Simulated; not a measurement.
## In3GaAs4 (ordered alloy, x = 0.25, cubic ordering, run in its primitive cell, cell built by hand): band edges, effective masses and transport: cost of one run

DFT r2SCAN, scalar-relativistic, plane waves, PAW; PAW set soft_1. The cell holds 8 atoms.

The structure was built from a prototype and need not be the compound's stable phase.

Contents of input.yaml:

```yaml
crystal:
  lattice:
    - [6.0071725001, 0.0, 0.0]
    - [0.0, 6.0071725001, 0.0]
    - [0.0, 0.0, 6.0071725001]
  atoms:
    - { symbol: Ga, position: [0.0, 0.0, 0.0] }
    - { symbol: In, position: [0.0, 0.5, 0.5] }
    - { symbol: In, position: [0.5, 0.0, 0.5] }
    - { symbol: In, position: [0.5, 0.5, 0.0] }
    - { symbol: As, position: [0.2400164103, 0.2400164103, 0.2400164103] }
    - { symbol: As, position: [0.2400164103, 0.7599835897, 0.7599835897] }
    - { symbol: As, position: [0.7599835897, 0.2400164103, 0.7599835897] }
    - { symbol: As, position: [0.7599835897, 0.7599835897, 0.2400164103] }
kpoints:
  mp_grid: { grid: [6, 6, 6] }
hamiltonian:
  xc: r2scan
  pseudopotentials: { kind: paw, paw: { folder: soft_1 } }
scf:
  occupations: { method: gaussian, width: 0.01 }
output:
  forces: true
  stress: true
  eigenvalues: true
  write_density: true
  write_potential: true
  elf: true
  volumetric_format: npy
relax:
  adjacent_minimum: "off"
  f_tol: 0.005
  max_steps: 80
  cell: { stress_tol: 0.05 }
```

The run is started by

```console
$ dft run input.yaml --threads 4 --pin off --max-ram 9216MiB --backend cpu --events-out ev --progress --plain --runs-dir out
```

The cutoff in use is 500 eV. For reference, a run of the same kind (8 atoms, 10 k-points, 68 bands and 5,449 plane waves; 29 SCF cycles) took 47 s and 1.1 GiB on the same hardware.

**Question.** How long does this run take on 4 threads of Intel Xeon at 2.70GHz, shared host, and how much memory does it need?

A cutoff of 500 eV is a sphere of radius 11.5 Å⁻¹, so a cell of 217 Å³ holds about V·G³/6π² = 5,503 plane waves. At two electrons a band, the 112 electrons need 56 bands, and 12 more are carried. Symmetry cuts the 6×6×6 mesh from 216 to 20 points. The run has 20 k-points, 68 bands and 5,449 plane waves. Taking the work of a cycle as k-points × spins × bands × plane waves, that is 2 times the reference, or 93 s at the reference's 29 cycles. The run needed 25 SCF cycles over 4 ionic steps, which makes it about 80 s. One copy of the wavefunctions takes 0.11 GiB at 16 bytes a coefficient, against 0.055 GiB in the reference; grids, projectors and work arrays come on top. Measured: about 74 s, with a peak of 1.1 GiB. The estimate holds within 25 %.

[Launcher and loader lines and one remark on files are left out of these logs.]

[Logs are printed without paths, hosts, clocks, repeated set-up lines and the standing remarks that a program may print on its own settings, such as how far it seeks lower states.]

[Hosts, paths, dates, database ids (printed as entryN), source tags and the programs' standing remarks are cut or masked in the printed files.]
